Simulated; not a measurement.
System: Zr2CO2/Zr2CO2 (MXene bilayer).

The cell holds 10 atoms: 2 C, 4 Zr and 4 O. Its edges and angles: a = 3.267 Å, b = 3.267 Å, c = 45.800 Å, α = 90.0°, β = 90.0°, γ = 120.0°. Regions: layer 1 (Zr2CO2), 5 atoms (1 C, 2 Zr and 2 O); layer 2 (Zr2CO2), 5 atoms (1 C, 2 Zr and 2 O). Vacuum lies along c.

```xyz
10
Lattice="3.2673 0.0000 0.0000 -1.6336 2.8295 0.0000 0.0000 0.0000 45.8000" Properties=species:S:1:pos:R:3
C     0.0000    0.0000   19.5221
Zr    0.0000    1.8864   20.9024
Zr    1.6336    0.9432   18.1428
O     1.6336    0.9432   21.7925
O     0.0000    1.8864   17.2480
C     0.0000    1.8864   26.2778
Zr    0.0000    0.0000   27.6574
Zr    1.6336    0.9432   24.8971
O     1.6336    0.9432   28.5520
O     0.0000    0.0000   24.0154
```

The structure was relaxed with LDA. The runs that relaxed it are not among those shown.

Gaps computed with an electronic-structure code without a self-energy: LDA 0.47 eV, LDA+SOC 0.45 eV and HSE06 1.27 eV.

Question: Estimate the G0W0@LDA gap with 6×6×1 mesh, 392 empty bands, screening to 55 eV, PAW set soft_1 files.

About 1.13 eV: on its mesh the run moves the gap from 0.47 eV by +0.65 eV. Among the scalar-relativistic levels given, HSE06 is nearest (+0.14 eV). Bands and cutoff are finite, so the gap is not at the basis limit. The miss can reach some tenths of an eV and take either sign; the mesh is an error of its own. The mesh in the plane is coarse for a sheet; gap and any exciton binding can still move on denser ones. The many-body steps are scalar-relativistic: spin-orbit coupling is not in them.

Measured cost of this study's runs, whether or not they are used above (Zr2CO2, 10 atoms, cutoff 420 eV), all on 8 threads of Arm Neoverse V2, shared host:

| run | level | k-mesh | empty bands | screening cutoff | frequencies | runs | wall time |
| --- | --- | --- | --- | --- | --- | --- | --- |
| cell relaxation | LDA | 9×9×1 | – | – | – | 3 | 30 to 42 s each |
| SCF and bands | LDA | 6×6×1 | – | – | – | 3 | 4.3 to 7.2 s each |
| SCF | LDA | 12×12×1 | – | – | – | 3 | 5 to 7.7 s each |
| G0W0 | LDA | 6×6×1 | 392 | 55 eV | contour deformation | 1 | 3.2 min |
| SCF and bands | HSE06 | 6×6×1 | – | – | – | 3 | 64 to 78 s each |
| SCF and bands | LDA, spin-orbit | 6×6×1 | – | – | – | 3 | 18 to 28 s each |
| G0W0 | LDA | 6×6×1 | 157 | 30 eV | contour deformation | 1 | 46 s |
| G0W0 | HSE06 | 6×6×1 | 182 | 33 eV | contour deformation | 1 | 3.8 min |
| G0W0 | LDA | 6×6×1 | 388 | 55 eV | contour deformation | 1 | 1.8 min |
| G0W0 | LDA | 6×6×1 | 156 | 30 eV | contour deformation | 1 | 36 s |
| G0W0 | LDA | 6×6×1 | 408 | 55 eV | contour deformation | 1 | 3.4 min |
| G0W0 | LDA | 6×6×1 | 164 | 30 eV | contour deformation | 1 | 49 s |

[Paths, hosts, dates, memory and timing lines, banners, echoed tables and standing remarks are left out of the program output.]

[Logs are printed without paths, hosts, clocks, repeated set-up lines and the standing remarks that a program may print on its own settings, such as how far it seeks lower states.]

[Runs of the session that timed out or met a known fault of the program may be left out.]

[Cells called generated may have been cut or substituted from an entry of the Crystallography Open Database or the Materials Project.]

[Hosts, paths, dates, database ids (printed as entryN), source tags and the programs' standing remarks are cut or masked in the printed files.]
